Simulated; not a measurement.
# Slab bands of Cu(111)-(√3×√3)R30°-Sb surface alloy

Wanted: the bands of Cu(111)-(√3×√3)R30°-Sb surface alloy, and its levels against the vacuum.

Calculated with an electronic-structure code; plane-wave DFT, LDA, built-in PAW, in the first sound run; inputs show where later runs differ.

This is a report of a sequence of runs, with most program output left out.

### 1. Set-up

The cell holds 15 atoms: 14 Cu and 1 Sb. Its edges and angles: a = 4.421 Å, b = 4.421 Å, c = 26.937 Å, α = 90.0°, β = 90.0°, γ = 60.0°. Vacuum lies along c.

### 2. Relaxing the slab

The structure is relaxed first, because levels and dipoles at a surface follow the positions of the outer atoms.

Input file input.yaml:

```yaml
crystal:
  lattice:
    - [4.4213289857, 0.0, 0.0]
    - [2.2106644929, 3.8289832201, 0.0]
    - [0.0, 0.0, 26.9369378871]
  atoms:
    - { symbol: Cu, position: [0.0, 0.33333333, 0.3341137006] }
    - { symbol: Cu, position: [0.33333333, 0.66666667, 0.3341137006] }
    - { symbol: Cu, position: [0.66666667, 0.0, 0.3341137006] }
    - { symbol: Cu, position: [0.0, 0.0, 0.4114882886] }
    - { symbol: Cu, position: [0.33333333, 0.33333333, 0.4114882886] }
    - { symbol: Cu, position: [0.66666667, 0.66666667, 0.4114882886] }
    - { symbol: Cu, position: [0.0, 0.66666667, 0.4888628766] }
    - { symbol: Cu, position: [0.33333333, 0.0, 0.4888628766] }
    - { symbol: Cu, position: [0.66666667, 0.33333333, 0.4888628766] }
    - { symbol: Cu, position: [0.0, 0.33333333, 0.5662374647] }
    - { symbol: Cu, position: [0.33333333, 0.66666667, 0.5662374647] }
    - { symbol: Cu, position: [0.66666667, 0.0, 0.5662374647] }
    - { symbol: Cu, position: [0.0, 0.0, 0.6436120527] }
    - { symbol: Cu, position: [0.33333333, 0.33333333, 0.6436120527] }
    - { symbol: Sb, position: [0.66666667, 0.66666667, 0.6658862994] }
kpoints:
  mp_grid: { grid: [12, 12, 1] }
hamiltonian:
  xc: lda
scf:
  occupations: { method: fermi_dirac, width: 0.1 }
  convergence: { dr2_threshold: 1.0e-08 }
efield:
  axis: 3
  dipole_correction: true
  ramp_position: 0.97
  ramp_width: 0.06
relax:
  f_tol: 0.01
  max_steps: 60
  constraints: [{ sites: [0, 1, 2, 3, 4, 5] }]
output:
  write_potential: true
  write_density: true
  volumetric_format: npy
```

Run with:

```
$ dft run input.yaml --threads 4 --pin off --max-ram 12288MiB --backend cpu --events-out ev --progress --plain --runs-dir out
```

Elapsed: 5 min, on 4 threads of Arm Neoverse V1, shared host; peak memory 2.2 GiB; 20 min of CPU time.

Step by step:

```csv
step,energy less that of the first step (eV),largest force component (eV/Å)
1,0.0000,0.3783
2,-0.1462,0.2219
3,-0.2089,0.0856
4,-0.2115,0.0366
5,-0.2119,0.0025
```

The run keeps the 6 symmetry operations that it works with, so distortions that break them were not tested.

The atoms that moved most (Å):

```csv
atom,dx,dy,dz,length
Sb15,0.000,0.000,-0.319,0.319
Cu14,0.000,0.000,-0.308,0.308
Cu13,0.000,0.000,-0.308,0.308
Cu12,-0.012,-0.020,-0.205,0.206
Cu10,-0.012,0.020,-0.205,0.206
Cu11,0.023,0.000,-0.205,0.206
Cu7,0.009,0.000,-0.101,0.101
Cu9,-0.005,-0.008,-0.101,0.101
```

Numbers from this step:

| Quantity | Value |
| --- | --- |
| energy at zero smearing | -98113.0007 eV |
| work function, upper face | 4.535 eV |
| work function, lower face | 5.151 eV |
| dipole along the normal | 0.05754 e·Å |
| step between the vacuum levels | -0.6151 eV |

The relaxation took 5 steps and lowered the energy by 0.21 eV; the largest force on the free atoms ends at 0.0025 eV/Å.

The work function of the upper face is 4.54 eV.

### 3. Bands and layer weights

Projections on the atoms tell how each level spreads over the atomic layers. In a slab this thin or layered, weight on the outer layers doesn't make a level a surface state.

Input file input.yaml:

```yaml
crystal:
  lattice:
    - [4.4213289857, 0.0, 0.0]
    - [2.2106644929, 3.8289832201, 0.0]
    - [0.0, 0.0, 26.9369378871]
  atoms:
    - { symbol: Cu, position: [1.7e-09, 0.3333333317, 0.3341137006] }
    - { symbol: Cu, position: [0.3333333317, 0.6666666667, 0.3341137006] }
    - { symbol: Cu, position: [0.6666666667, 1.7e-09, 0.3341137006] }
    - { symbol: Cu, position: [0.0, 0.0, 0.4114882886] }
    - { symbol: Cu, position: [0.3333333333, 0.3333333333, 0.4114882886] }
    - { symbol: Cu, position: [0.6666666667, 0.6666666667, 0.4114882886] }
    - { symbol: Cu, position: [0.0021041756, 0.6666666667, 0.485111128] }
    - { symbol: Cu, position: [0.3312291577, 0.0021041756, 0.485111128] }
    - { symbol: Cu, position: [0.6666666667, 0.3312291577, 0.485111128] }
    - { symbol: Cu, position: [-0.0052534966, 0.33858683, 0.5586380267] }
    - { symbol: Cu, position: [0.33858683, 0.6666666667, 0.5586380267] }
    - { symbol: Cu, position: [0.6666666667, -0.0052534966, 0.5586380267] }
    - { symbol: Cu, position: [0.0, 0.0, 0.6321604074] }
    - { symbol: Cu, position: [0.3333333333, 0.3333333333, 0.6321604074] }
    - { symbol: Sb, position: [0.6666666667, 0.6666666667, 0.65402826] }
kpoints:
  mp_grid: { grid: [12, 12, 1] }
  band_path:
    path: [[0, 0, 0], [0.5, 0, 0], [0.66666667, 0.33333333, 0], [0, 0, 0]]
    npoints: 24
hamiltonian:
  xc: lda
scf:
  occupations: { method: fermi_dirac, width: 0.05 }
  convergence: { dr2_threshold: 1.0e-09 }
efield:
  axis: 3
  dipole_correction: true
  ramp_position: 0.97
  ramp_width: 0.06
output:
  fatbands: true
  dos: { projected: true, e_range: [-8, 5] }
  write_potential: true
  write_density: true
  volumetric_format: npy
  elf: true
```

It took 6.8 min on 4 threads; peak memory 4.2 GiB; 27 min of CPU time.

This step gave:

```
energy at zero smearing        : -98113.0040 eV
work function, upper face      : 4.517 eV
work function, lower face      : 5.140 eV
dipole along the normal        : 0.05825 e·Å
step between the vacuum levels : -0.6226 eV
```

The density of states has structure finer than the step of the table below, so its rows give means over 0.25 eV, whole bins alone (the curve runs from -8 to 2 eV). Peaks (eV: height): -3.500: 62.5, -2.790: 71.7, -2.200: 66.0, -2.100: 61.9, -1.810: 78.8, -1.710: 79.1, -1.650: 82.1.

Table of density of states by energy, zero at the Fermi level; means over each step:

```csv
energy (eV),density of states (states/eV a cell)
-7.75,1.69
-7.50,1.99
-7.25,2.17
-7.00,3.02
-6.75,2.09
-6.50,1.88
-6.25,5.06
-6.00,4.76
-5.75,2.49
-5.50,6.68
-5.25,10.6
-5.00,13.9
-4.75,17.5
-4.50,26.2
-4.25,28.8
-4.00,24.9
-3.75,38.4
-3.50,41.4
-3.25,40.8
-3.00,42.5
-2.75,46.7
-2.50,52.0
-2.25,46.8
-2.00,44.8
-1.75,57.3
-1.50,21.3
-1.25,7.28
-1.00,5.89
-0.75,5.12
-0.50,6.01
-0.25,4.29
0.00,4.59
0.25,5.30
0.50,3.91
0.75,4.19
1.00,4.02
1.25,4.51
1.50,5.35
1.75,2.63
```

Projected DOS per atom over height of the atomic layer and energy from the Fermi level. Layers: Cu3 Cu3 Cu3 Cu3 Cu2 Sb from below.

Ten even steps from '0' (0.02 states/eV) to '9' (5.18 states/eV), each cell a mean:
```
000000
000000
000000
000001
000001
000001
000001
421101
977610
756750
854560
467660
344471
243451
133331
012211
001100
000000
000000
000000
000000
000000
```
Columns: height of the atomic layer (Å) from 9 to 17.6 (not evenly spaced); rows upwards: energy from the Fermi level (eV) from -7.96 to 1.95.

Electronic bands along the path, in eV, zero at the Fermi level:

```csv
point,band 138,band 139,band 140,band 141,band 142,band 143,band 144,band 145
Γ,0.82,1.00,1.00,2.30,2.30,2.60,3.07,3.21
halfway,-0.66,-0.29,0.36,0.57,0.67,1.17,1.60,1.85
M,-1.34,-1.03,-0.68,-0.38,0.21,0.32,0.93,1.15
halfway,-1.43,-1.26,-0.98,-0.67,-0.61,0.24,0.78,1.31
K,-1.60,-1.60,-1.60,-0.88,-0.28,-0.28,0.55,1.81
halfway,-0.80,-0.33,-0.28,0.29,0.45,0.83,1.57,1.79
Γ,0.82,1.00,1.00,2.30,2.30,2.60,3.07,3.21
```

ELF in the ca plane at fractional y = 0.667, with atoms of Cu and Sb within 0.2 Å of it. It is the smooth field of the valence electrons, not physical close to the nuclei.

Ten even steps from '0' (0.00) to '9' (0.84), each cell a mean:
```
22222222236632332222345556642100000000000000
22222222222222322223433345775310000000000000
23223532222222222233331014687420000000000000
33225962233222223334320003687521000000000000
23224742233222222233320003687520000000000000
22222322222222222223432235776410000000000000
42222222222232235322444456664200000000000000
73223222222332269522344555431000000000000000
62223222222232247422333333210000000000000000
22222222222222222222322222100000000000000000
22222233224422222222223332100000000000000000
32222333239932333222234444321000000000000000
```
Columns run along c (16.0 Å, from fractional 0.35 to 0.94 of the cell), rows up along a (4.4 Å). Atoms in or near the plane, at fractional coordinates: Cu at (0.41, 0.67), Cu at (0.49, 0.00), Cu at (0.56, 0.34), Sb at (0.65, 0.67).

Electrostatic potential energy in the ca plane at fractional y = 0.667, with atoms of Cu and Sb within 0.2 Å of it. With pseudopotentials it is smooth inside the atoms' cores, unlike the true potential.

Ten even steps from '0' (-47 eV) to '9' (9 eV), each cell a mean:
```
99999999720027999999988889999999999999999999
99987578863368998999875557899999999999999999
99962026888899999999754445799999999999999999
99840004899999999999744444799999999999999999
99850005899999998999744444799999999999999999
68874347999999865689864446899999999999999999
15898889999998610268987678999999999999999999
03899999999998400048998899999999999999999999
03899999999998500158999999999999999999999999
37999999976678743589999999999999999999999999
89999999840048988899999999999999999999999999
99999999710017999999999999999999999999999999
```
Columns run along c (16.0 Å, from fractional 0.35 to 0.94 of the cell; values clipped at the 3rd and 97th percentile), rows up along a (4.4 Å). Atoms in or near the plane, at fractional coordinates: Cu at (0.41, 0.67), Cu at (0.49, 0.00), Cu at (0.56, 0.34), Sb at (0.65, 0.67).

Valence density in the ca plane at fractional y = 0.667, with atoms of Cu and Sb within 0.2 Å of it. It is the smooth field of the valence electrons, not physical close to the nuclei.

Ten steps, logarithmic in the rise over the least value, from '0' (0 e/Å³) to '9' (49 e/Å³), each cell a mean:
```
00000000148841000000001110000000000000000000
00011211124421001000012221000000000000000000
00025752111100000000124542100000000000000000
00137973100000000000126763100000000000000000
00136873100000001000125753100000000000000000
21013431000000122210013431000000000000000000
63101110000001257520011110000000000000000000
84100000000001389731001000000000000000000000
74100000000001368621000000000000000000000000
31000000012211134310000000000000000000000000
10000000136631111100000000000000000000000000
00000000259952000000000000000000000000000000
```
Columns run along c (16.0 Å, from fractional 0.35 to 0.94 of the cell), rows up along a (4.4 Å). Atoms in or near the plane, at fractional coordinates: Cu at (0.41, 0.67), Cu at (0.49, 0.00), Cu at (0.56, 0.34), Sb at (0.65, 0.67).

The work function of the upper face is 4.52 eV.

### 4. With spin-orbit coupling

This step: plane-wave DFT, PBE, fully relativistic PAW with spin-orbit coupling.

Heavy atoms split their bands by spin-orbit coupling, so the bands are run again with fully relativistic files.

Edit input.yaml of step 3 so:

```diff
@@ -21,12 +21,11 @@
     - { symbol: Sb, position: [0.6666666667, 0.6666666667, 0.65402826] }
-kpoints:
-  mp_grid: { grid: [12, 12, 1] }
-  band_path:
-    path: [[0, 0, 0], [0.5, 0, 0], [0.66666667, 0.33333333, 0], [0, 0, 0]]
-    npoints: 24
 hamiltonian:
-  xc: lda
+  xc: pbe
+  pseudopotentials: { kind: paw_fr }
+magnetization:
+  noncollinear: true
+  spin_orbit: true
 scf:
   occupations: { method: fermi_dirac, width: 0.05 }
-  convergence: { dr2_threshold: 1.0e-09 }
+  convergence: { dr2_threshold: 1.0e-08 }
 efield:
@@ -38,3 +37,2 @@
   fatbands: true
-  dos: { projected: true, e_range: [-8, 5] }
   write_potential: true
@@ -42,2 +40,6 @@
   volumetric_format: npy
-  elf: true
+kpoints:
+  mp_grid: { grid: [12, 12, 1] }
+  band_path:
+    path: [[0, 0, 0], [0.5, 0, 0], [0.66666667, 0.33333333, 0], [0, 0, 0]]
+    npoints: 14
```

It took 51 min on 4 threads; peak memory 11 GiB.

This step gave:

| Property | Result |
| --- | --- |
| energy at zero smearing | -99242.2618 eV |
| work function, upper face | 4.231 eV |
| work function, lower face | 4.786 eV |
| dipole along the normal | 0.05198 e·Å |
| step between the vacuum levels | -0.5556 eV |

Electronic bands along the path, in eV, zero at the Fermi level:

```csv
point,band 279,band 280,band 281,band 282,band 283,band 284,band 285,band 286
Γ,1.11,1.11,2.26,2.26,2.30,2.30,2.58,2.58
halfway,0.36,0.38,0.56,0.58,0.67,0.68,1.17,1.17
M,-0.67,-0.67,-0.39,-0.39,0.21,0.21,0.32,0.32
halfway,-0.98,-0.96,-0.67,-0.66,-0.60,-0.59,0.23,0.25
K,-1.54,-1.54,-0.87,-0.87,-0.28,-0.28,-0.28,-0.26
halfway,-0.28,-0.27,0.28,0.31,0.45,0.45,0.81,0.83
Γ,1.11,1.11,2.26,2.26,2.30,2.30,2.58,2.58
```

The work function of the upper face is 4.23 eV.

### 5. Close to the zone centre

A Rashba splitting shows at small k, so a short path out of the zone centre is sampled finely.

Edit input.yaml of step 4 so:

```diff
@@ -42,4 +42,2 @@
   mp_grid: { grid: [12, 12, 1] }
-  band_path:
-    path: [[0, 0, 0], [0.5, 0, 0], [0.66666667, 0.33333333, 0], [0, 0, 0]]
-    npoints: 14
+  band_path: { path: [[0, 0, 0], [0.1828, 0, 0]], npoints: 30 }
```

The job ended after 43 min (4 threads; peak memory 11 GiB; 2.8 h of CPU time).

The electronic bands at the labelled points (eV, zero at the Fermi level):

```csv
point,band 272,band 273,band 274,band 275,band 276,band 277,band 278,band 279
Γ,-1.57,-0.63,-0.63,0.80,0.80,0.98,0.98,1.11
halfway,-1.58,-0.40,-0.37,-0.04,0.01,0.51,0.52,1.25
end,-1.27,-0.95,-0.93,-0.21,-0.19,0.12,0.15,0.48
```

The levels on this short path go into the next step.

### 6. Spin splitting

This step: plane-wave DFT, PBE, fully relativistic PAW with spin-orbit coupling; spin splitting near the zone centre.

Levels that meet at the zone centre are followed outwards; a split that grows in proportion to k gives the Rashba parameter as ΔE/2k.

This step gave:

```yaml
largest_split_over_2k_that_stays_linear_in_k: 0.1567 eV Å
```

Groups of levels that meet at the zone centre and whose split, tested at two k, grows in proportion to k or stays under 1 meV; groups that fail this test are left out. Spin splitting, by row:

```csv
level at the first point (eV from the Fermi level),states,split at k = 0.030 1/A (eV),split over 2k (eV Å)
-2.432,2,0.0073,0.1217
-2.372,2,0.0029,0.04834
-2.187,2,0.0025,0.04167
-1.968,2,1.00e-4,0
-1.904,2,0.0081,0.135
-1.795,2,3.00e-4,0
-1.784,2,0,0
-1.733,2,0.0017,0.02834
-0.6266,2,0.0094,0.1567
```

### 7. The same run with other settings: accuracy = "medium"

This step: plane-wave DFT, LDA, built-in PAW.

A run with a changed input: it repeats the earlier run with accuracy to medium; its output block differs too.

Edit input.yaml of step 5 so:

```diff
@@ -21,11 +21,12 @@
     - { symbol: Sb, position: [0.6666666667, 0.6666666667, 0.65402826] }
+kpoints:
+  mp_grid: { grid: [12, 12, 1] }
+  band_path:
+    path: [[0, 0, 0], [0.5, 0, 0], [0.66666667, 0.33333333, 0], [0, 0, 0]]
+    npoints: 24
 hamiltonian:
-  xc: pbe
-  pseudopotentials: { kind: paw_fr }
-magnetization:
-  noncollinear: true
-  spin_orbit: true
+  xc: lda
 scf:
   occupations: { method: fermi_dirac, width: 0.05 }
-  convergence: { dr2_threshold: 1.0e-08 }
+  convergence: { dr2_threshold: 1.0e-09 }
 efield:
@@ -37,2 +38,3 @@
   fatbands: true
+  dos: { projected: true, e_range: [-8, 5] }
   write_potential: true
@@ -40,4 +42,2 @@
   volumetric_format: npy
-kpoints:
-  mp_grid: { grid: [12, 12, 1] }
-  band_path: { path: [[0, 0, 0], [0.1828, 0, 0]], npoints: 30 }
+accuracy: medium
```

Elapsed: 6.9 min, on 4 threads; peak memory 4.2 GiB; 28 min of CPU time.

This step gave:

* energy at zero smearing: -98113.0040 eV
* work function, upper face: 4.517 eV
* work function, lower face: 5.140 eV
* dipole along the normal: 0.05825 e·Å
* step between the vacuum levels: -0.6226 eV

The density of states has structure finer than the step of the table below, so its rows give means over 0.5 eV, whole bins alone (the curve runs from -8 to 2 eV). Peaks (eV: height): -3.50: 62.5, -2.79: 71.7, -2.20: 66.0, -2.10: 61.9, -1.81: 78.8, -1.71: 79.1, -1.65: 82.1.

Density of states against energy, zero at the Fermi level; means over each step:

energy (eV), density of states (states/eV a cell) and a bar:
```
     -7.5        2.1 
     -7.0        2.6 
     -6.5        2.4 
     -6.0        4.4 #
     -5.5        6.8 ###
     -5.0       12.8 #######
     -4.5       24.9 ###############
     -4.0       30.1 ##################
     -3.5       39.9 ########################
     -3.0       43.6 ##########################
     -2.5       47.8 #############################
     -2.0       49.2 ##############################
     -1.5       28.0 ################
     -1.0        5.7 ##
     -0.5        5.6 ##
      0.0        4.8 ##
      0.5        4.2 #
      1.0        4.2 #
      1.5        4.4 #
```

Projected DOS per atom over height of the atomic layer and energy from the Fermi level. Layers: Cu3 Cu3 Cu3 Cu3 Cu2 Sb from below.

Ten even steps from '0' (0.02 states/eV) to '9' (5.18 states/eV), each cell a mean:
```
000000
000000
000000
000001
000001
000001
000001
421101
977610
756750
854560
467660
344471
243451
133331
012211
001100
000000
000000
000000
000000
000000
```
Columns: height of the atomic layer (Å) from 9 to 17.6 (not evenly spaced); rows upwards: energy from the Fermi level (eV) from -7.96 to 1.95.

The electronic bands at the labelled points (eV, zero at the Fermi level):

(Unchanged from step 3.)

```csv
quantity,this run,earlier run,difference
"work function, upper face (eV)",4.517,4.517,0
"work function, lower face (eV)",5.140,5.140,0
dipole along the normal (e·Å),0.05825,0.05825,0
```

Nothing in the table moves by 0.01 in its unit (for the dipole 0.5 % and 5e-5 e·Å).

### 8. Summary of results

```json
{
 "work function, upper face": "4.52 eV",
 "work function, lower face": "5.14 eV",
 "largest split over 2k that stays linear in k": "0.157 eV Å"
}
```

In words: No level at the symmetry points, from 3 eV under the Fermi level to 2.0 eV over it, passes the bound for weight on the outer layers. The strongest linear splitting near the zone centre, 0.16 eV·Å, belongs to the levels at -0.63 eV. The in-plane lattice is held at a typed value, so part of the relaxation answers the strain against the functional's own lattice constant. Image-potential states are missing at this level, since the potential falls off too fast in the vacuum.

[Logs are printed without paths, hosts, clocks, repeated set-up lines and the standing remarks that a program may print on its own settings, such as how far it seeks lower states.]

[Hosts, paths, dates, database ids (printed as entryN), source tags and the programs' standing remarks are cut or masked in the printed files.]

[Maps of the electrostatic potential energy from the program leave out the sawtooth potential of an applied field or a dipole correction, so their vacuum need not be flat; planar profiles and work functions include it.]

[The density of states shown here was stored with 400 of the rows of the run's finer table, so its peaks can read low, often by over a quarter, or be missed, and its means over a window can be off by a tenth or more.]
